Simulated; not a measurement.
# From PBE to G0W0: WS2/WS2 (bilayer of trigonal-prismatic sheets, stacked parallel)

How far does one-shot GW move the PBE gap of WS2/WS2 (bilayer of trigonal-prismatic sheets, stacked parallel)?

Main program and level: unnamed code; PBE, then G0W0 on it, plane waves, PAW.

### Step 1. The starting structure

The cell holds 6 atoms: 2 W and 4 S. Cell: a = 3.157 Å, b = 3.157 Å, c = 42.900 Å, α = 90.0°, β = 90.0°, γ = 120.0°. Regions: layer 1 (WS2), 3 atoms (1 W and 2 S); layer 2 (WS2), 3 atoms (1 W and 2 S). Vacuum lies along c.

The structure was relaxed with PBE-D3(BJ). The runs that relaxed it are not among those shown. Spin-orbit coupling is left out unless a step names it. The Coulomb interaction is cut off across the vacuum.

### Step 2. Bands along the symmetry lines

Levels along a band path and on the mesh show where this functional puts the band edges.

This step: DFT, PBE, plane waves, PAW; PAW set soft_1.

File input.yaml:

```yaml
crystal:
  lattice:
    - [3.1569631836, 0.0, 0.0]
    - [-1.5784815918, 2.7340103158, 0.0]
    - [0.0, 0.0, 42.9]
  atoms:
    - { symbol: W, position: [0.3333333333, 0.6666666667, 0.4221039433] }
    - { symbol: S, position: [0.6666666667, 0.3333333333, 0.4588163664] }
    - { symbol: S, position: [0.6666666667, 0.3333333333, 0.385347574] }
    - { symbol: W, position: [0.3333333333, 0.6666666667, 0.5778960567] }
    - { symbol: S, position: [0.6666666667, 0.3333333333, 0.614652426] }
    - { symbol: S, position: [0.6666666667, 0.3333333333, 0.5411836336] }
  periodic: [true, true, false]
kpoints:
  mp_grid: { grid: [9, 9, 1] }
  band_path:
    path:
      - [0, 0, 0]
      - [0.5, 0, 0]
      - [0.3333333333333, 0.3333333333333, 0]
      - [0, 0, 0]
    npoints: 10
hamiltonian:
  xc: pbe
  pseudopotentials: { kind: paw, paw: { folder: soft_1 } }
scf:
  occupations: { method: fermi_dirac, width: 0.02 }
  n_extra_bands: 6
output:
  eigenvalues: true
  write_density: true
  write_potential: true
  elf: true
  volumetric_format: npy
```

Run with:

```console
$ dft run input.yaml --threads 3 --pin off --max-ram 92160MiB --backend cuda --events-out ev --progress --plain --runs-dir out --devices 1 --max-vram 13GiB
```

Numbers of over 12 decimals in the logs are rounded to 6 here.

Log:

```text
scf.n_extra_bands = 6 over 26 filled bands (N_el = 52.0): the run solves 32 bands
GPUs: using 1 of 1 available (devices: 1).
Engine: dft, x86_64-unknown-linux-gnu
Pseudopotentials: kind: paw
Pseudopotential: W, paw, valence charge 14, recommended cutoff 420 eV (normal), soft_1/W.paw
Pseudopotential: S, paw, valence charge 6, recommended cutoff 420 eV (normal), soft_1/S.paw
Functional definition: PBE
  parameter kappa = 0.804
  parameter beta = 0.066725
  exchange = pbe_x(kappa = kappa, mu = beta*pi^2/3)
  correlation = pbe_c(beta = beta)
device memory: the entry about to start is reckoned to put 3.1 GiB on a device that reports 56.5 GiB free (of which the cap on the GPU budget leaves the run 13.0 GiB)
GPU FFT provider: cuFFT
GPU libraries: cuBLAS 13.8.2, cuFFT 12.4.0, cuSOLVER 12.3.4
Crystal: 6 atoms, lattice volume = 370.277 Å³
Basis set: ecut = 420 eV, 7163 PW (Γ)
Bands: 32, of which v1, the nominal top of the filled ones, is band 26 counted from 1 (25 counted from 0)
Symmetry: 12 space group operations
Space group: P-6m2 (ITA 187), of the structure as read, at distance tolerance 7.2e-5 Å
k-points: 12 of 81 (time reversal used)
Non-local potential: W, projectors of the file, l = 0: 3, l = 1: 2, l = 2: 2, l = 3: 1
Non-local potential: S, projectors of the file, l = 0: 2, l = 1: 2, l = 2: 1
PAW form: soft (Blöchl's): semilocal exchange-correlation on the pseudo side does not see the compensation charge
PAW one-centre angular grid: W, 590 points (default); XC on 64 Gauss nodes
PAW one-centre angular grid: S, 110 points (default); XC on 64 Gauss nodes
Initial density: superposition of atomic densities (neutral atoms: chi_scale 0, normalization atom)
Initial wavefunctions: pseudopotential atomic-orbital guess
GPU buffer pool allocated for 165888 grid points (all kernels)
GPU transforms: local potential and band sums: pruned to the plane-wave sphere, on 24×24×288
Functional: x = pbe(κ = 0.804, μ = 0.219515), c = pbe(β = 0.066725)
SCF iter   1: F=—  HF=-24385.837468 eV  |F-HF|=—  |Δ(HF+E_count)|=         —  Δρ=2.53e-2  dr2=2.71e0  ethr=3.10e-3  ⟨swp⟩=16.2  Hψ=3313  notcnv=0
preconditioner: auto → Resta (q_TF=auto, 1.967 Å⁻¹)  ε∞=2.8  [insulator: Δε(μ)=1.656 eV  Ē_g=8.729 eV  σ=0.020 eV  W_gap=1.00  n_scr=26 (ndim 8)  ℏωp=11.6 eV  f_vac=0.681  D(μ)=0.00/eV (n_scr^D=0)  ε∞_Penn≈2.8  vacuum switching on, ρ_ref=5.5e-3 e/Å³]
SCF iter   2: F=—  HF=-24385.114484 eV  |F-HF|=—  |Δ(HF+E_count)|=   7.23e-1  Δρ=1.06e-2  dr2=6.27e-1  ethr=3.10e-3  ⟨swp⟩=3.9  Hψ=1047  notcnv=0
SCF iter   3: F=—  HF=-24385.038970 eV  |F-HF|=—  |Δ(HF+E_count)|=   7.55e-2  Δρ=6.47e-3  dr2=2.38e-1  ethr=1.21e-3  ⟨swp⟩=4.2  Hψ=897  notcnv=0
SCF iter   4: F=—  HF=-24385.006687 eV  |F-HF|=—  |Δ(HF+E_count)|=   3.23e-2  Δρ=2.03e-3  dr2=1.10e-2  ethr=4.57e-4  ⟨swp⟩=3.8  Hψ=898  notcnv=0
SCF iter   5: F=—  HF=-24385.006152 eV  |F-HF|=—  |Δ(HF+E_count)|=   5.35e-4  Δρ=2.67e-4  dr2=7.38e-4  ethr=2.12e-5  ⟨swp⟩=3.7  Hψ=1032  notcnv=0
SCF iter   6: F=—  HF=-24385.006364 eV  |F-HF|=—  |Δ(HF+E_count)|=   2.13e-4  Δρ=1.84e-4  dr2=1.19e-3  ethr=1.42e-6  ⟨swp⟩=3.8  Hψ=929  notcnv=0
SCF iter   7: F=—  HF=-24385.006353 eV  |F-HF|=—  |Δ(HF+E_count)|=   1.10e-5  Δρ=6.35e-5  dr2=8.13e-5  ethr=1.42e-6  ⟨swp⟩=2.7  Hψ=533  notcnv=0
SCF iter   8: F=—  HF=-24385.006515 eV  |F-HF|=—  |Δ(HF+E_count)|=   1.61e-4  Δρ=2.16e-5  dr2=7.31e-6  ethr=1.56e-7  ⟨swp⟩=3.0  Hψ=703  notcnv=0
SCF iter   9: F=—  HF=-24385.006515 eV  |F-HF|=—  |Δ(HF+E_count)|=   5.39e-8  Δρ=3.32e-6  dr2=2.08e-7  ethr=1.41e-8  ⟨swp⟩=3.3  Hψ=797  notcnv=0
SCF iter  10: F=-24385.006515 eV  HF=-24385.006515 eV  |F-HF|=3.15e-8  |Δ(HF+E_count)|=   3.38e-8  Δρ=1.86e-6  dr2=3.85e-8  ethr=1.92e-10  ⟨swp⟩=8.3  Hψ=1602  notcnv=0
SCF 1 converged in 10 iterations: F = -24385.006515 eV  dr2 = 3.85e-8
  greatest PAW one-centre occupation: 0.999 electrons in one spin orbital (limit 2), on the W atom at site 3 (counted from 0), in its partial waves of l = 0
device memory: the entry about to start is reckoned to put 3.9 GiB on a device that reports 54.3 GiB free (of which the cap on the GPU budget leaves the run 13.0 GiB)
NSCF: frozen V_eff on 31 k-points
WARN: The output density's exchange-correlation potential varies sharply where the density is thin. Do not read a vacuum level from v_tot or v_xc, or from such a field of the output density. On a cell that repeats whose density bears no net charge and no dipole along the vacuum's axis use v_es (v_loc + v_h of the components); under efield.dipole_correction with no amplitude use v_es + v_field, which holds any externa [...]
SCF converged after 10 iterations
Free energy (F): -24385.006515 eV
Harris-Foulkes:  -24385.006515 eV  (|F-HF|=3.15e-8)
Internal energy: -24385.006515 eV  (E = F + TS)
E sigma→0 (E₀):  -24385.006515 eV
Fermi energy:    -4.659810 eV
--- Per-component energies (eV) ---
  E_band       = -1244.477881
  E_kinetic    = 1269.022534
  E_local      = -191953.612178  (includes V_loc(G=0)·N_el)
  E_nonlocal   = 87.671323
  E_hartree    = 95255.040893
  E_xc         = -892.058788
  E_vxc        = -795.049602  (∫ρ·V_xc dr)
  E_paw        = -19589.418502  (= ΣΔE_a)
  E_vpaw       = -362.542512  (= ΣTr[D̂ρ^β])
  E_aug_tail   = 0.000309  (compensation charges beyond the density's cutoff)
  E_ewald      = 91438.347894
  E_smearing   = -0.000000  (= −TS)
  E_closure    = 0.000000  (closes the sum)
  Σ components = -24385.006515   (vs F -24385.006515, Δ=0.00e0)
--- Band table (eV; the first three rows and the last of 12) ---
  k-point 0: bands = [... 22 lower, -7.2480, -7.2480, -6.0068, -5.5057, -2.7620, -2.7620, -2.7286, -2.7286, ... 2 higher]
  k-point 1: bands = [... 22 lower, -7.2125, -6.9043, -6.0659, -5.6764, -3.1579, -2.9810, -2.9019, -2.8111, ... 2 higher]
  k-point 2: bands = [... 22 lower, -7.4975, -7.0852, -6.4902, -6.3140, -3.6047, -3.2332, -3.0875, -3.0420, ... 2 higher]
  k-point 11: bands = [... 22 lower, -8.3089, -7.9233, -5.7115, -5.6653, -3.7570, -3.7564, -2.5707, -2.2478, ... 2 higher]
```

Wall time 18 s (1 × NVIDIA H100 80GB HBM3 (shared by 6 runs) with 3 threads of AMD EPYC 7R13 (Zen 3), shared host); peak memory 0.99 GiB; 13 s of CPU time.

This step gave:

```yaml
filled_bands: 26
gap: 1.661 eV
valence_top_at: Γ
conduction_bottom_at: k = (0.167, 0.167, 0.000)
least_direct_gap: 1.908 eV
cell_height: 42.9 Å
thickness_between_outer_atoms: 9.837 Å
ionisation_potential_top_face: 5.506 eV
electron_affinity_top_face: 3.844 eV
```

Over mesh and path the gap is 1.661 eV, from k = Γ to k = (0.167, 0.167, 0.000). The least direct gap found is 1.908 eV, at k = (0.333, 0.333, 0.000). On the 9×9×1 mesh alone the same run gives 1.747 eV, so that mesh misses an edge of PBE: 1.747 − 1.661 = +0.086 eV. The program's warnings for this run: xc potential rough in thin density.

Electronic bands along the path, in eV, zero at the top of the highest nominally filled band:

| point | band 23 | band 24 | band 25 | band 26 | band 27 | band 28 | band 29 | band 30 |
| --- | --- | --- | --- | --- | --- | --- | --- | --- |
| Γ | -1.74 | -1.74 | -0.50 | 0.00 | 2.74 | 2.74 | 2.78 | 2.78 |
| halfway | -2.10 | -1.68 | -1.14 | -1.00 | 1.92 | 2.30 | 2.38 | 2.43 |
| M | -1.41 | -1.38 | -1.22 | -1.02 | 2.78 | 2.79 | 3.11 | 3.25 |
| halfway | -2.56 | -2.19 | -0.66 | -0.57 | 2.43 | 2.47 | 3.37 | 3.51 |
| K | -2.80 | -2.42 | -0.21 | -0.16 | 1.75 | 1.75 | 2.93 | 3.26 |
| halfway | -1.74 | -1.41 | -1.09 | -1.00 | 1.66 | 1.96 | 2.59 | 2.73 |
| Γ | -1.74 | -1.74 | -0.50 | 0.00 | 2.74 | 2.74 | 2.78 | 2.78 |

Valence density in the ca plane at fractional y = 0.333, with atoms of S within 0.2 Å of it. It is the smooth field of the valence electrons, not physical close to the nuclei.

Values in units of 1e-1 e/Å³, 5 rows by 16 columns, each cell a mean:
```
0.0 0.0 0.0 0.0 0.0 0.1 3.4 9.2 5.2 4.6 9.3 4.2 0.6 5.8 8.9 3.8
0.0 0.0 0.0 0.0 0.0 0.2 6.0 7.4 6.1 5.2 7.3 7.1 1.0 8.4 7.6 3.8
0.0 0.0 0.0 0.0 0.0 0.1 3.5 9.2 5.3 4.7 9.2 4.3 0.6 5.9 8.8 3.9
0.0 0.0 0.0 0.0 0.0 0.1 0.8 2.9 5.0 5.5 3.1 1.0 0.2 1.4 3.3 6.3
0.0 0.0 0.0 0.0 0.0 0.1 0.7 2.8 4.8 5.3 2.9 0.9 0.2 1.3 3.1 6.1
```
Columns run along c (16.0 Å, from fractional 0.22 to 0.59 of the cell), rows up along a (3.2 Å). Atoms in or near the plane, at fractional coordinates: S at (0.46, 0.67), S at (0.39, 0.67), S at (0.54, 0.67).

Electrostatic potential energy in the ca plane at fractional y = 0.333, with atoms of S within 0.2 Å of it. With pseudopotentials it is smooth inside the atoms' cores, unlike the true potential.

Values in eV, 5 rows by 16 columns, each cell a mean:
```
  0   0   0   0   0   0  -8 -32 -11 -10 -32 -10  -1 -17 -28  -9
  0   0   0   0   0   0 -16 -43 -16 -12 -43 -21  -1 -29 -40  -8
  0   0   0   0   0   0  -8 -33 -12 -10 -32 -11  -1 -17 -29  -9
  0   0   0   0   0   0  -2  -6 -15 -16  -6  -2  -1  -3  -7 -19
  0   0   0   0   0   0  -2  -5 -15 -16  -6  -2  -1  -3  -6 -19
```
Columns run along c (16.0 Å, from fractional 0.22 to 0.59 of the cell; values clipped at the 3rd and 97th percentile), rows up along a (3.2 Å). Atoms in or near the plane, at fractional coordinates: S at (0.46, 0.67), S at (0.39, 0.67), S at (0.54, 0.67).

### Step 3. G0W0 on the 9×9×1 mesh

G0W0 replaces the xc potential by a self-energy built once from the orbitals of the start. Levels are corrected in the window of bands that the input names, at points of the mesh.

This step: G0W0 on PBE, plane waves, PAW; PAW set soft_1.

input.yaml, the sections that differ from step 2:

```yaml
kpoints:
  mp_grid: { grid: [9, 9, 1] }
scf:
  occupations: { method: fixed }
  convergence: { dr2_threshold: 1.0e-10 }
gw:
  n_empty_bands: 601
  ecut_chi: 80.0
  qp_bands: [v2, c2]
  qp_kpoints: band_edges
  screening: { model: contour_deformation }
# crystal, hamiltonian: as in step 2
# output: removed
```

Log:

```text
GPUs: using 1 of 1 available (devices: 1).
[...]
GPU FFT provider: cuFFT
GPU libraries: cuBLAS 13.8.2, cuFFT 12.4.0, cuSOLVER 12.3.4
Crystal: 6 atoms, lattice volume = 370.277 Å³
Basis set: ecut = 420 eV, 7163 PW (Γ)
Bands: 32, of which v1, the nominal top of the filled ones, is band 26 counted from 1 (25 counted from 0)
Symmetry: 12 space group operations
[...]
k-points: 12 of 81 (time reversal used)
[...]
GPU buffer pool allocated for 165888 grid points (all kernels)
[...]
SCF iter   1: F=—  HF=-24385.836812 eV  |F-HF|=—  |Δ(HF+E_count)|=         —  Δρ=2.52e-2  dr2=2.70e0  ethr=3.10e-3  ⟨swp⟩=7.3  Hψ=2426  notcnv=0  defer=32
[...]
SCF iter  14: F=-24385.006515 eV  HF=-24385.006515 eV  |F-HF|=2.18e-10  |Δ(HF+E_count)|=  2.91e-11  Δρ=1.61e-8  dr2=2.86e-12  ethr=1.00e-12  ⟨swp⟩=4.0  Hψ=961  notcnv=0
SCF 1 converged in 14 iterations: F = -24385.006515 eV  dr2 = 2.86e-12
[...]
NSCF: frozen V_eff on 12 k-points, pencils in batches of 32, up to order 128
the band table was solved once the SCF had ended and its energy, with any forces and stress, was formed, with the checks that follow a solve (2343 applications of the Hamiltonian). They found nothing against the state; the energy, forces and stress were not computed again (output.eigenvalues in the input reference)
[...]
NSCF: frozen V_eff on 12 k-points
G₀W₀ screening: q 1/12
[... further progress lines ...]
[...]
SCF converged after 14 iterations
Free energy (F): -24385.006515 eV
[...]
Internal energy: -24385.006515 eV  (E = F + TS)
E sigma→0 (E₀):  -24385.006515 eV
Fermi energy:    -5.505543 eV
[...]
--- Band table (eV; the first three rows and the last of 12) ---
  k-point 0: bands = [... 22 lower, -7.2478, -7.2478, -6.0067, -5.5055, -2.7619, -2.7619, -2.7285, -2.7285, ... 2 higher]
  k-point 1: bands = [... 22 lower, -7.2124, -6.9042, -6.0658, -5.6763, -3.1577, -2.9809, -2.9018, -2.8110, ... 2 higher]
  k-point 2: bands = [... 22 lower, -7.4973, -7.0851, -6.4901, -6.3139, -3.6046, -3.2331, -3.0874, -3.0418, ... 2 higher]
  k-point 11: bands = [... 22 lower, -8.3088, -7.9232, -5.7113, -5.6652, -3.7569, -3.7563, -2.5706, -2.2477, ... 2 higher]
--- G₀W₀: contour deformation, 7 samples at zero and on the imaginary axis and 2 off it, 81 q-points, 601 empty bands' worth ---
  eigenvalues of the whole cell's RPA ε∞ on this k-mesh (on a slab, of 1 + 4πα/V) = 1.2342, 4.5868, 4.5868; static W/v taken at q = 0 is 0.388708
  bands read: the sum over 627 bands ends inside a degenerate multiplet in 1 slot, whose members it reads at an even weight; the widest, k=0: bands 627 to 628 (counted from 1) at 1/2 each
  gw.qp_kpoints: band_edges: 10 of 12 stored k-points solved, in 1 pass; an edge of the gap read off the rows below is read off those points alone
    valence top: of the k-points left out ik 8 came nearest to being solved in a further pass, in band 26 (counted from 1, as in the quasiparticle table): it holds the edge there only if its correction is more favourable than any solved in that band by at least 0.668 eV; those differ by 0.098 eV
    conduction bottom: of the k-points left out ik 8 came nearest to being solved in a further pass, in band 27 (counted from 1, as in the quasiparticle table): it holds the edge there only if its correction is more favourable than any solved in that band by at least 0.871 eV; those differ by 0.172 eV
    ik  band        ε_KS         Σx   Σc(E_QP)       V_xc       Z   E_QP_lin       E_QP  E_QP is
     0    25     -6.0067   -18.0362     0.9556   -16.8262  0.7438    -6.2623    -6.2611  root
     0    26     -5.5055   -18.8806     0.7750   -17.9223  0.7463    -5.6893    -5.6888  root
     0    27     -2.7619   -13.6759    -4.0085   -18.3099  0.7458    -2.1275    -2.1364  root
     0    28     -2.7619   -13.6759    -4.0085   -18.3099  0.7458    -2.1275    -2.1364  root
     1    25     -6.0658   -18.4228     1.0122   -17.1721  0.7427    -6.3053    -6.3043  root
     1    26     -5.6763   -19.1057     0.8848   -18.0397  0.7451    -5.8579    -5.8574  root
     1    27     -3.1577   -13.2026    -3.7206   -17.4359  0.7445    -2.6393    -2.6451  root
     1    28     -2.9809   -13.4199    -3.8134   -17.7856  0.7416    -2.4213    -2.4286  root
     2    25     -6.4901   -18.9083     1.2282   -17.4556  0.7379    -6.7156    -6.7146  root
     2    26     -6.3139   -19.1484     1.1724   -17.7754  0.7405    -6.5153    -6.5145  root
     2    27     -3.6046   -12.6969    -3.6381   -16.7885  0.7528    -3.1471    -3.1511  root
     2    28     -3.2331   -13.2994    -3.7747   -17.5857  0.7447    -2.7155    -2.7215  root
     3    25     -6.9810   -18.5408     1.4577   -16.8200  0.7342    -7.2459    -7.2441  root
     3    26     -6.8493   -18.7374     1.4415   -17.0440  0.7370    -7.1026    -7.1011  root
     3    27     -3.2692   -13.3060    -3.9253   -17.7177  0.7469    -2.7775    -2.7828  root
     3    28     -3.0775   -15.3757    -4.0859   -20.0536  0.7373    -2.4770    -2.4855  root
     5    25     -6.2993   -18.9567     1.1534   -17.5831  0.7396    -6.5204    -6.5195  root
     5    26     -6.0751   -19.3042     1.0887   -18.0275  0.7423    -6.2637    -6.2631  root
     5    27     -3.6027   -12.7979    -3.5693   -16.8312  0.7519    -3.1346    -3.1388  root
     5    28     -3.3146   -13.3860    -3.6742   -17.5824  0.7452    -2.7864    -2.7923  root
     6    25     -6.6542   -19.3465     1.3469   -17.7860  0.7363    -6.8688    -6.8678  root
     6    26     -6.5575   -19.4719     1.3344   -17.9337  0.7379    -6.7621    -6.7613  root
     6    27     -3.7590   -13.0092    -3.5772   -17.0480  0.7539    -3.2934    -3.2974  root
     6    28     -3.4676   -13.6866    -3.7186   -17.9280  0.7476    -2.9391    -2.9448  root
     7    25     -6.5328   -18.9081     1.3646   -17.2961  0.7415    -6.7815    -6.7802  root
     7    26     -6.4472   -19.0540     1.3382   -17.4789  0.7425    -6.6852    -6.6841  root
     7    27     -3.2792   -14.0293    -3.8856   -18.4217  0.7463    -2.7668    -2.7725  root
     7    28     -3.0383   -14.6772    -3.9865   -19.2106  0.7399    -2.4841    -2.4914  root
     9    25     -6.4809   -19.2212     1.2019   -17.8174  0.7392    -6.6835    -6.6827  root
     9    26     -6.4349   -19.3360     1.2029   -17.9379  0.7396    -6.6309    -6.6301  root
     9    27     -3.5714   -13.2978    -3.6038   -17.3579  0.7530    -3.1111    -3.1151  root
     9    28     -3.2277   -13.8392    -3.7238   -18.0665  0.7459    -2.7186    -2.7242  root
    10    25     -6.0986   -18.7065     0.8456   -17.6648  0.7460    -6.2954    -6.2948  root
    10    26     -6.0424   -18.8665     0.8333   -17.8484  0.7462    -6.2278    -6.2273  root
    10    27     -3.3059   -15.5649    -3.7682   -19.8676  0.7425    -2.7653    -2.7715  root
    10    28     -3.2214   -15.8750    -3.8144   -20.2394  0.7403    -2.6647    -2.6715  root
    11    25     -5.7113   -18.7404     0.5199   -18.0542  0.7491    -5.8779    -5.8775  root
    11    26     -5.6652   -18.8836     0.5076   -18.2219  0.7490    -5.8196    -5.8192  root
    11    27     -3.7569   -15.8357    -3.5368   -19.9131  0.7491    -3.2111    -3.2164  root
    11    28     -3.7563   -15.8439    -3.5334   -19.9179  0.7491    -3.2105    -3.2158  root
```

Run time: 3.8 min. Hardware: 1 × NVIDIA H100 80GB HBM3 (shared by 6 runs) with 3 threads; peak memory 3 GiB.

Numbers from this step:

| Property | Result |
| --- | --- |
| bands summed | 627 |
| plane waves in the screening matrix | 579 |
| q-points in the mesh | 81 |
| G0W0 gap over the corrected points | 2.391 eV |
| k of the valence top | 0, 0, 0 |
| k of the conduction bottom | 0.1111, 0.2222, 0 |
| starting gap on the mesh | 1.747 eV |
| Z at the valence top | 0.7463 |
| Z at the conduction bottom | 0.7539 |
| least direct G0W0 gap over the corrected points | 2.603 eV |

Over 10 of 12 irreducible mesh points the G0W0 gap is 2.391 eV, from k = Γ to k = (0.111, 0.222, 0.000). The PBE gap of this run on the mesh is 1.747 eV. The two states that bound the G0W0 gap lie that far apart at the start, so the correction of the gap is 2.391 − 1.747 = +0.644 eV.

Labels follow the order of the start: v1 is the top filled band, c1 the lowest empty one; levels that stay degenerate share a row, the window can cut a multiplet, doubted levels are not marked in this list, bands outside the window were not corrected, and the list may be a part of the corrected levels. The levels before and after the correction (eV, zero at the valence-band top of each column):

|  | conduction bottom | valence top |
| --- | --- | --- |
| Kohn-Sham | 1.75 | 0.00 |
| G0W0 | 2.39 | 0.00 |

|  | level | occupation | energy (eV) |
| --- | --- | --- | --- |
| Kohn-Sham | Γ v2 | 2 | -0.501 |
| Kohn-Sham | Γ v1 | 2 | 0.000 |
| Kohn-Sham | Γ c1-c2 | 0 | 2.744 |
| Kohn-Sham | (0.111 0.222 0) v2 | 2 | -1.149 |
| Kohn-Sham | (0.111 0.222 0) v1 | 2 | -1.052 |
| Kohn-Sham | (0.111 0.222 0) c1 | 0 | 1.747 |
| Kohn-Sham | (0.111 0.222 0) c2 | 0 | 2.038 |
| G0W0 | Γ v2 | 2 | -0.572 |
| G0W0 | Γ v1 | 2 | 0.000 |
| G0W0 | Γ c1-c2 | 0 | 3.552 |
| G0W0 | (0.111 0.222 0) v2 | 2 | -1.179 |
| G0W0 | (0.111 0.222 0) v1 | 2 | -1.073 |
| G0W0 | (0.111 0.222 0) c1 | 0 | 2.391 |
| G0W0 | (0.111 0.222 0) c2 | 0 | 2.744 |

The parts of the quasiparticle energy for the two states that bound the G0W0 gap, in eV on the run's own scale (QP = start + Σx + Σc − Vxc, with Σc at the quasiparticle energy):

| edge | k | band | start | Σx | Σc | Vxc | Z | QP |
| --- | --- | --- | --- | --- | --- | --- | --- | --- |
| valence top | Γ | 26 | −5.505 | −18.881 | 0.775 | −17.922 | 0.746 | −5.689 |
| conduction bottom | (0.111, 0.222, 0.000) | 27 | −3.759 | −13.009 | −3.577 | −17.048 | 0.754 | −3.297 |

(Part 1 of 2 ends here.)

[Paths, hosts, dates, memory and timing lines, banners, echoed tables and standing remarks are left out of the program output.]

[Logs are printed without paths, hosts, clocks, repeated set-up lines and the standing remarks that a program may print on its own settings, such as how far it seeks lower states.]

[Runs of the session that timed out or met a known fault of the program may be left out.]

[Cells called generated may have been cut or substituted from an entry of the Crystallography Open Database or the Materials Project.]

[Hosts, paths, dates, database ids (printed as entryN), source tags and the programs' standing remarks are cut or masked in the printed files.]
